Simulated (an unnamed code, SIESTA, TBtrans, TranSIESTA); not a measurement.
# Transport through 5 layers of CaO(001) between Ta(100) leads (relaxed at zero bias, lead layers held), part 2 of 5

Aim: how much does the transmission of 5 layers of CaO(001) between Ta(100) leads (relaxed at zero bias, lead layers held) hang on the level of theory, and what does each level cost? The current runs along the third cell vector; the first and last atoms are layers of the leads.

SIESTA 5.4.2, the unnamed code, TranSIESTA 5.4.2 and TBtrans 5.4.2; PBE, numerical atomic orbitals (DZP), PseudoDojo norm-conserving files converted to PSML; other levels are named step by step (the session's first sound run).

So far. Step 2 (Relaxing the channel): The path lists 10 of the run's 11 geometries; the energy of the last one is missing from the table. From the first geometry to the last the energy changes by -0.782 eV.

## Step 3: The same cell by plane waves

This step: PBE, plane waves with PAW; transmission by layers (unnamed code).

Plane waves have no basis tied to the atoms, so this run checks the orbital bases from outside. It uses PAW potentials and a periodic cell whose end atoms stand for the leads. Level: PBE, plane waves with PAW; transmission by layers.

input.yaml reads:

```yaml
crystal:
  lattice:
    - [3.32, 0.0, 0.0]
    - [0.0, 3.32, 0.0]
    - [0.0, 0.0, 34.08]
  atoms:
    - { symbol: Ta, position: [0.0, 0.0, 0.0243544601] }
    - { symbol: Ta, position: [0.5000000001, 0.5000000001, 0.0730633803] }
    - { symbol: Ta, position: [0.0, 0.0, 0.1217723005] }
    - { symbol: Ta, position: [0.5000000001, 0.5000000001, 0.1704812207] }
    - { symbol: Ta, position: [1.9e-08, -4.8e-08, 0.2196176108] }
    - { symbol: Ta, position: [0.5000000315, 0.4999999561, 0.2603089028] }
    - { symbol: O, position: [0.5000000498, 0.5000000347, 0.3287693751] }
    - { symbol: Ca, position: [4.13e-08, 2.36e-08, 0.3271354591] }
    - { symbol: O, position: [4.32e-08, 3.62e-08, 0.4018449537] }
    - { symbol: Ca, position: [0.5000000307, 0.5000000374, 0.4019549481] }
    - { symbol: O, position: [0.5000000043, 0.500000007, 0.475569359] }
    - { symbol: Ca, position: [6.7e-09, 5.9e-09, 0.475597944] }
    - { symbol: O, position: [4.1e-09, -1.12e-08, 0.5492758804] }
    - { symbol: Ca, position: [0.5000000009, 0.4999999905, 0.5491466459] }
    - { symbol: O, position: [0.499999999, 0.5000000087, 0.6220593995] }
    - { symbol: Ca, position: [-8.1e-09, 3.8e-09, 0.6237350681] }
    - { symbol: Ta, position: [0.5000000204, 0.4999999459, 0.6905999834] }
    - { symbol: Ta, position: [1.63e-08, -5.64e-08, 0.7313395689] }
    - { symbol: Ta, position: [0.4999999985, 0.4999999744, 0.7808656112] }
    - { symbol: Ta, position: [0.0, 0.0, 0.8295187795] }
    - { symbol: Ta, position: [0.5000000001, 0.5000000001, 0.8782276997] }
    - { symbol: Ta, position: [0.0, 0.0, 0.9269366199] }
    - { symbol: Ta, position: [0.5000000001, 0.5000000001, 0.9756455401] }
kpoints:
  mp_grid: { grid: [8, 8, 1] }
hamiltonian:
  xc: pbe
scf:
  occupations: { method: fermi_dirac, width: 0.05 }
output:
  transmission: { leads: [[0, 2]], e_range: [-1.0, 1.0], de: 0.04, kmesh: [16, 16] }
  write_potential: true
  write_density: true
  volumetric_format: npy
```

Command:

```
$ dft run input.yaml --threads 4 --pin off --max-ram 16384MiB --backend cpu --events-out ev --progress --plain --runs-dir out
```

Numbers of over 12 decimals in the logs are rounded to 6 here.

The program printed:

```text
Engine: dft, aarch64-unknown-linux-gnu
Pseudopotentials: kind: paw
Pseudopotential: Ta, paw, valence charge 13, recommended cutoff 420 eV (normal), Ta.paw
Pseudopotential: O, paw, valence charge 6, recommended cutoff 420 eV (normal), O.paw
Pseudopotential: Ca, paw, valence charge 10, recommended cutoff 420 eV (normal), Ca.paw
Functional definition: PBE
  parameter kappa = 0.804
  parameter beta = 0.066725
  exchange = pbe_x(kappa = kappa, mu = beta*pi^2/3)
  correlation = pbe_c(beta = beta)
Crystal: 23 atoms, lattice volume = 375.643 Å³
Basis set: ecut = 420 eV, 7409 PW (Γ)
Bands: 150, of which v1, the nominal top of the filled ones, is band 125 counted from 1 (124 counted from 0)
Symmetry: 8 space group operations
Space group: P4mm (ITA 99), of the structure as read, at distance tolerance 7.2e-5 Å
k-points: 15 of 64
Non-local potential: Ta, projectors of the file, l = 0: 3, l = 1: 2, l = 2: 2, l = 3: 1
Non-local potential: O, projectors of the file, l = 0: 2, l = 1: 2, l = 2: 1
Non-local potential: Ca, projectors of the file, l = 0: 3, l = 1: 2, l = 2: 2
PAW form: soft (Blöchl's): semilocal exchange-correlation on the pseudo side does not see the compensation charge
PAW one-centre angular grid: Ta, 590 points (default); XC on 64 Gauss nodes
PAW one-centre angular grid: O, 110 points (default); XC on 64 Gauss nodes
PAW one-centre angular grid: Ca, 110 points (default); XC on 64 Gauss nodes
Initial density: superposition of atomic densities (neutral atoms: chi_scale 0, normalization atom), corrected by the library's trained network
Initial wavefunctions: pseudopotential atomic-orbital guess
Functional: x = pbe(κ = 0.804, μ = 0.219515), c = pbe(β = 0.066725)
SCF iter   1: F=—  HF=-141056.006813 eV  |F-HF|=—  |Δ(HF+E_count)|=         —  Δρ=1.10e-2  dr2=4.34e1  ethr=1.77e-3  ⟨swp⟩=9.6  Hψ=10849  notcnv=0  defer=58
preconditioner: auto → Kerker (q_TF=auto, 2.548 Å⁻¹)  [metal: Δε(μ)=0.011 eV  Ē_g=10.159 eV  σ=0.050 eV  W_gap=0.05  n_scr=102 (ndim 8)  ℏωp=22.3 eV  f_vac=0.000  D(μ)=14.28/eV (n_scr^D=104)]
SCF iter   2: F=—  HF=-141055.776475 eV  |F-HF|=—  |Δ(HF+E_count)|=   2.30e-1  Δρ=5.86e-3  dr2=1.53e1  ethr=1.77e-3  ⟨swp⟩=1.0  Hψ=2595  notcnv=0  defer=63
SCF iter   3: F=—  HF=-141055.656836 eV  |F-HF|=—  |Δ(HF+E_count)|=   1.20e-1  Δρ=1.83e-3  dr2=8.39e-1  ethr=1.77e-3  ⟨swp⟩=1.0  Hψ=2065  notcnv=0  defer=63
SCF iter   4: F=—  HF=-141055.634864 eV  |F-HF|=—  |Δ(HF+E_count)|=   2.20e-2  Δρ=1.82e-3  dr2=5.10e-1  ethr=3.37e-4  ⟨swp⟩=2.0  Hψ=2577  notcnv=0  defer=153
SCF iter   5: F=—  HF=-141055.621160 eV  |F-HF|=—  |Δ(HF+E_count)|=   1.37e-2  Δρ=1.47e-3  dr2=2.43e-1  ethr=2.05e-4  ⟨swp⟩=1.8  Hψ=2230  notcnv=0  defer=180
SCF iter   6: F=—  HF=-141055.610402 eV  |F-HF|=—  |Δ(HF+E_count)|=   1.08e-2  Δρ=9.16e-4  dr2=1.04e-1  ethr=9.75e-5  ⟨swp⟩=2.3  Hψ=2138  notcnv=0  defer=180
SCF iter   7: F=—  HF=-141055.603009 eV  |F-HF|=—  |Δ(HF+E_count)|=   7.39e-3  Δρ=8.69e-4  dr2=8.10e-2  ethr=4.16e-5  ⟨swp⟩=1.8  Hψ=2681  notcnv=0  defer=175
SCF iter   8: F=—  HF=-141055.595869 eV  |F-HF|=—  |Δ(HF+E_count)|=   7.14e-3  Δρ=9.89e-4  dr2=3.59e-2  ethr=3.25e-5  ⟨swp⟩=2.4  Hψ=2821  notcnv=0  defer=170
SCF iter   9: F=—  HF=-141055.589863 eV  |F-HF|=—  |Δ(HF+E_count)|=   6.01e-3  Δρ=4.36e-4  dr2=7.43e-3  ethr=1.44e-5  ⟨swp⟩=2.7  Hψ=3250  notcnv=0  defer=170
SCF iter  10: F=—  HF=-141055.588304 eV  |F-HF|=—  |Δ(HF+E_count)|=   1.56e-3  Δρ=3.44e-4  dr2=1.59e-3  ethr=2.98e-6  ⟨swp⟩=2.3  Hψ=2982  notcnv=0  defer=170
SCF iter  11: F=—  HF=-141055.588086 eV  |F-HF|=—  |Δ(HF+E_count)|=   2.17e-4  Δρ=3.44e-4  dr2=8.07e-4  ethr=6.37e-7  ⟨swp⟩=2.2  Hψ=2573  notcnv=0  defer=169
SCF iter  12: F=—  HF=-141055.587933 eV  |F-HF|=—  |Δ(HF+E_count)|=   1.53e-4  Δρ=1.18e-4  dr2=1.73e-4  ethr=3.24e-7  ⟨swp⟩=2.0  Hψ=2443  notcnv=0  defer=169
SCF iter  13: F=—  HF=-141055.587896 eV  |F-HF|=—  |Δ(HF+E_count)|=   3.69e-5  Δρ=7.69e-5  dr2=3.51e-5  ethr=6.93e-8  ⟨swp⟩=2.0  Hψ=2592  notcnv=0  defer=169
SCF iter  14: F=—  HF=-141055.587838 eV  |F-HF|=—  |Δ(HF+E_count)|=   5.88e-5  Δρ=5.10e-5  dr2=1.23e-5  ethr=1.41e-8  ⟨swp⟩=2.0  Hψ=2725  notcnv=0  defer=171
SCF iter  15: F=—  HF=-141055.587835 eV  |F-HF|=—  |Δ(HF+E_count)|=   2.24e-6  Δρ=1.06e-5  dr2=8.29e-7  ethr=4.93e-9  ⟨swp⟩=2.0  Hψ=2509  notcnv=0  defer=171
SCF iter  16: F=—  HF=-141055.587835 eV  |F-HF|=—  |Δ(HF+E_count)|=   3.51e-8  Δρ=5.58e-6  dr2=1.88e-7  ethr=3.33e-10  ⟨swp⟩=2.0  Hψ=2887  notcnv=0  defer=171
SCF iter  17: F=-141055.587835 eV  HF=-141055.587835 eV  |F-HF|=4.84e-8  |Δ(HF+E_count)|=   1.81e-8  Δρ=2.98e-6  dr2=5.73e-8  ethr=4.02e-11  ⟨swp⟩=14.9  Hψ=9152  notcnv=0
SCF 1 converged in 17 iterations: F = -141055.587835 eV  dr2 = 5.73e-8
  greatest PAW one-centre occupation: 1.000 electrons in one spin orbital (limit 2), on the Ta atom at site 4 (counted from 0), in its partial waves of l = 0
transmission: 276 of 2745 steps passed
transmission: 549 of 2745 steps passed
[...]
transmission: 2745 of 2745 steps passed
SCF converged after 17 iterations
Free energy (F): -141055.587835 eV
Harris-Foulkes:  -141055.587835 eV  (|F-HF|=4.84e-8)
Internal energy: -141055.453748 eV  (E = F + TS)
E sigma→0 (E₀):  -141055.520792 eV
Entropy (-TS):   -0.134087 eV (-5.830 meV/atom)
Fermi energy:    15.622697 eV
--- Per-component energies (eV) ---
  E_band       = -1982.970857
  E_kinetic    = 7042.530240
  E_local      = -18684.202495  (includes V_loc(G=0)·N_el)
  E_nonlocal   = 752.114438
  E_hartree    = 7435.536550
  E_xc         = -3906.557309
  E_vxc        = -3994.652777  (∫ρ·V_xc dr)
  E_paw        = -114238.627665  (= ΣΔE_a)
  E_vpaw       = -1969.860893  (= ΣTr[D̂ρ^β])
  E_aug_tail   = 0.013970  (compensation charges beyond the density's cutoff)
  E_ewald      = -19456.261478
  E_smearing   = -0.134087  (= −TS)
  E_closure    = -0.000000  (closes the sum)
  Σ components = -141055.587835   (vs F -141055.587835, Δ=0.00e0)
--- Band table (eV; the first three rows and the last of 15) ---
  k-point 0: bands = [... 121 lower, 16.3345, 16.3345, 16.3696, 16.4768, 16.4768, 16.5036, 16.5802, 16.5802, ... 21 higher]
  k-point 1: bands = [... 121 lower, 16.0503, 16.1223, 16.2032, 16.3993, 16.5372, 16.5454, 16.6426, 16.7274, ... 21 higher]
  k-point 2: bands = [... 121 lower, 15.5490, 15.5985, 15.8033, 15.9034, 16.0573, 16.3577, 16.3993, 16.4587, ... 21 higher]
  k-point 14: bands = [... 121 lower, 15.0491, 15.0491, 15.5452, 15.5452, 15.9980, 15.9980, 16.4670, 16.4670, ... 21 higher]
--- Transmission ---
  basis      : 97 plane waves across, 61 finite elements along
  points     : 45, standing for a mesh of 16 x 16
  energies   : 51 from -1.000000 to 1.000000 eV about the Fermi level, 0.040000 eV apart; the leads are filled to 0.000000 eV, and channels, transmission and decay are at 0.000000 eV
  crystal 0  : Ta2, at the sites [0, 2], period 3.3200 Å, over 14.94 Å; its Hamiltonian steps by up to 26.1 meV: too much for a lead, lay more layers or, if its atoms are ordered, name the step of that order
    offset         : up to 0.0000 Å between an atom of the period and one for which it stands
    channels       : 2.621094e0 a spin
    conductance    : none, the energies end too early or step too widely for 300 K: set another output.transmission.e_range or a lower de, or, where they end at an eighth of basis.ecutwfc, a higher one
    slowest decay  : 0.0112 /Å at (0.3125, 0.3125)
  junction   : crystal 0 to crystal 0, 2.36 to 33.12 Å
    transmission   : 5.133092e-4 a spin
    conductance    : none, the energies end too early or step too widely for 300 K: set another output.transmission.e_range or a lower de, or, where they end at an eighth of basis.ecutwfc, a higher one
```

It took 2.9 min on 4 threads of Arm Neoverse V1, shared host; peak memory 1.6 GiB; 11 min of CPU time.

The column dr2 measures how far the density is from self-consistency, as an energy; F and HF (Harris–Foulkes) agree once it is small.

Numbers from this step:

```
free energy                     : -141055.5878 eV
transmission at the Fermi level : 5.13e-4
```

One spin. The transmission by energy, zero at the Fermi level:

energy (eV), log10 transmission and a bar from the least value:
```
   -1.000       -3.7 ###
   -0.920       -3.6 ###
   -0.880       -3.3 ########
   -0.800       -3.9 #
   -0.720       -3.9 
   -0.640       -3.8 #
   -0.600       -3.9 
   -0.520       -3.6 ###
   -0.440       -3.8 #
   -0.360       -3.8 ##
   -0.320       -3.6 ###
   -0.240       -3.7 ###
   -0.160       -3.6 ####
   -0.120       -3.5 #####
   -0.040       -3.4 #######
    0.000       -3.3 ########
    0.040       -3.2 #########
    0.120       -2.6 ################
    0.160       -2.8 #############
    0.240       -2.6 ################
    0.320       -1.6 ############################
    0.360       -2.1 #######################
    0.440       -1.8 ##########################
    0.480       -1.8 ##########################
    0.520       -1.9 #########################
    0.600       -1.9 #########################
    0.640       -1.8 ##########################
    0.720       -1.6 ############################
    0.800       -1.5 #############################
    0.880       -1.5 ##############################
    0.920       -1.5 ##############################
    0.960       -1.5 ##############################
    1.000       -1.6 #############################
```

One spin. Table of open channels of the lead by energy, zero at the Fermi level:

energy (eV), open channels of the lead and a bar from the least value:
```
   -1.000       2.20 ##################
   -0.920       2.12 #################
   -0.880       2.11 #################
   -0.800       2.18 ##################
   -0.720       2.23 ###################
   -0.640       2.25 ###################
   -0.600       2.31 ####################
   -0.520       2.48 ######################
   -0.440       2.48 ######################
   -0.360       2.79 ###########################
   -0.320       3.04 ##############################
   -0.240       3.01 ##############################
   -0.160       2.81 ###########################
   -0.120       2.73 ##########################
   -0.040       2.57 #######################
    0.000       2.62 ########################
    0.040       2.59 ########################
    0.120       2.20 ##################
    0.160       2.11 #################
    0.240       2.00 ###############
    0.320       1.95 ###############
    0.360       1.93 ##############
    0.440       1.78 ############
    0.520       1.62 ##########
    0.600       1.43 #######
    0.640       1.31 ######
    0.720       0.98 #
    0.800       0.96 #
    0.880       0.96 #
    0.920       0.93 
    1.000       0.90
```

The transmission at the Fermi level is 5.1e-4.

## Step 4: One principal layer of the lead

This step: PBE, numerical atomic orbitals (DZP), PseudoDojo norm-conserving files converted to PSML; periodic bulk run (SIESTA 5.4.2).

System of this step: principal layer of the lead. The cell holds 4 atoms: 4 Ta. Its edges and angles: a = 3.320 Å, b = 3.320 Å, c = 6.640 Å, α = 90.0°, β = 90.0°, γ = 90.0°. The structure's axis is c.

First the electrode alone: a periodic run of one principal layer, saved for the self-energies. Its Fermi level is the reference for all that follows.

ELEC.fdf reads:

```
SystemLabel ELEC
NumberOfAtoms 4
NumberOfSpecies 3
%block ChemicalSpeciesLabel
  1 73 Ta
  2 8 O
  3 20 Ca
%endblock ChemicalSpeciesLabel
LatticeConstant 1.0 Ang
%block LatticeVectors
  3.320000 0.000000 0.000000
  0.000000 3.320000 0.000000
  0.000000 0.000000 6.640000
%endblock LatticeVectors
AtomicCoordinatesFormat Ang
%block AtomicCoordinatesAndAtomicSpecies
  0.000000 0.000000 0.830000 1
  1.660000 1.660000 2.490000 1
  0.000000 0.000000 4.150000 1
  1.660000 1.660000 5.810000 1
%endblock AtomicCoordinatesAndAtomicSpecies
XC.Functional GGA
XC.Authors PBE
PAO.BasisSize DZP
PAO.EnergyShift 0.01 Ry
PAO.SplitNorm 0.15
Mesh.Cutoff 300 Ry
ElectronicTemperature 300 K
Spin non-polarized
MaxSCFIterations 200
SCF.MustConverge true
SCF.DM.Tolerance 0.0001
SCF.H.Tolerance 0.001 eV
SCF.Mixer.Method Pulay
SCF.Mixer.Weight 0.05
SCF.Mixer.History 10
WriteMullikenPop 1
%block kgrid.MonkhorstPack
  8 0 0 0.0
  0 8 0 0.0
  0 0 14 0.0
%endblock kgrid.MonkhorstPack
Diag.ParallelOverK true
TS.HS.Save true
TS.DE.Save true
```

Command:

```
$ OMP_NUM_THREADS=1 mpirun -n 4 siesta ELEC.fdf > dzp.lead.out
```

The program printed:

```text
[set-up: chosen lines alone; mixer, timer, moment and ruler lines and repeats of a warning are left out throughout]
                           *  WELCOME TO SIESTA  *
reinit: Reading from file ELEC.fdf
reinit: System Label: ELEC
Semicore shell(s) with  8 electrons included in the valence for Ta
Semicore shell(s) with  8 electrons included in the valence for Ca
%block PAO.Basis                 # Define Basis set
# WARNING: This information might be incomplete!
Ta                    5                    # Species label, number of l-shells
 n=5   0   1                         # n, l, Nzeta
   2.856
   1.000
 n=6   0   2                         # n, l, Nzeta
   6.776      5.012
   1.000      1.000
 n=5   1   1                         # n, l, Nzeta
   3.407
   1.000
 n=6   1   1                         # n, l, Nzeta
   6.776
   1.000
 n=5   2   2                         # n, l, Nzeta
   6.057      4.231
   1.000      1.000
O                     2                    # Species label, number of l-shells
 n=2   0   2                         # n, l, Nzeta
   3.532      2.299
   1.000      1.000
 n=2   1   2 P   1                   # n, l, Nzeta, Polarization, NzetaPol
   4.300      2.782
   1.000      1.000
Ca                    4                    # Species label, number of l-shells
 n=3   0   1                         # n, l, Nzeta
   3.189
   1.000
 n=4   0   2                         # n, l, Nzeta
   8.412      6.393
   1.000      1.000
 n=3   1   1                         # n, l, Nzeta
   3.626
   1.000
 n=4   1   1                         # n, l, Nzeta
   8.412
   1.000
%endblock PAO.Basis
siesta: System type = bulk
initatomlists: Number of atoms, orbitals, and projectors:      4    76   128
redata: Spin configuration                          = none
redata: Mesh Cutoff                                 =   300.0000 Ry
redata: Max. number of SCF Iter                     =      200
Total number of electrons:    52.000000
siesta: k-grid: Number of k-points = 488
Attempting to read DM from file... Failed...
InitMesh: MESH = 36 x 36 x 72 = 93312
InitMesh: Mesh cutoff (required, used) =   300.000   324.961 Ry
[...]
iscf     Eharris(eV)        E_KS(eV)     FreeEng(eV)     dDmax    Ef(eV) dHmax(eV)
   scf:    1    -7079.882229    -7080.986430    -7080.995951  0.721360 -2.813639  5.249567
   scf:    2    -7081.614792    -7081.302763    -7081.312344  0.018899 -2.862036  4.854755
   scf:    3    -7084.345432    -7083.163192    -7083.175221  0.196154 -3.539033  0.037239
   scf:    4    -7083.164395    -7083.163971    -7083.176014  0.003818 -3.524208  0.073413
   scf:    5    -7083.165109    -7083.164562    -7083.176631  0.010390 -3.538685  0.011110
   scf:    6    -7083.164573    -7083.164568    -7083.176637  0.000229 -3.539358  0.008370
   scf:    7    -7083.164569    -7083.164569    -7083.176640  0.001043 -3.542762  0.001549
mix: Pulay -- inversion failed, > SVD [rank/size] 3 / 6
   scf:    8    -7083.164570    -7083.164570    -7083.176641  0.000106 -3.542356  0.000254
   scf:    9    -7083.164570    -7083.164570    -7083.176641  0.000009 -3.542322  0.000135
SCF Convergence by DM+H criterion
max |DM_out - DM_in|         :     0.0000092798
max |H_out - H_in|      (eV) :     0.0001352086
SCF cycle converged after 9 iterations
[...]
siesta: E_KS(eV) =            -7083.1646
[...]
Max    0.000000    constrained
[...]
siesta: Final energy (eV):
siesta:  Band Struct. =   -1572.855929
siesta:       Kinetic =    1859.616721
siesta:       Hartree =     801.902644
siesta:         Edftu =       0.000000
siesta:       Eso     =       0.000000
siesta:    Ext. field =       0.000000
siesta:         Exch. =   -1497.572097
siesta:         Corr. =    -111.235603
siesta:     Bulk bias =       0.000000
siesta:   Exch.-corr. =   -1608.807700
siesta:  Ion-electron =   -3929.164748
siesta:       Ion-ion =   -4206.711487
siesta:       Ekinion =       0.000000
siesta: D3 dispersion =       0.000000
siesta:         Total =   -7083.164570
siesta:         Fermi =      -3.542322
[...]
WARNING: BASIS_ENTHALPY and BASIS_HARRIS_ENTHALPY files are deprecated. They will be removed in future releases.
[...]
Mulliken Atomic Populations:
Atom #   charge [q] valence [e]  Species
     1    -0.000000   13.000000  Ta
     2    -0.000000   13.000000  Ta
     3     0.000000   13.000000  Ta
     4     0.000000   13.000000  Ta
--------------------
 Total     0.000000
[...]
Job completed
Job completed
```

This step gave:

```
free energy                                    : -7083.1766 eV
Fermi energy                                   : -3.542 eV
orbitals                                       : 76
largest coupling past the next principal layer : 0 eV
```

SIESTA lists orbital radii in bohr. The longest on the lead's atoms, 6.78 bohr, is 3.59 Å, so two such orbitals overlap up to 7.17 Å; the nearest atoms of layers two apart are 8.63 Å apart. The projectors of the pseudopotentials let the Hamiltonian reach a little farther than the overlap.

The open system couples each principal layer to its neighbours alone. The stored Hamiltonian has no element past the next layer.

(Continued in part 3 of 5.)

[Logs are printed without paths, hosts, clocks, repeated set-up lines and the standing remarks that a program may print on its own settings, such as how far it seeks lower states.]

[Hosts, paths, dates, database ids (printed as entryN), source tags and the programs' standing remarks are cut or masked in the printed files.]

[The hand estimate by Mott's formula is printed only where it lies within 25 % of the full integral.]
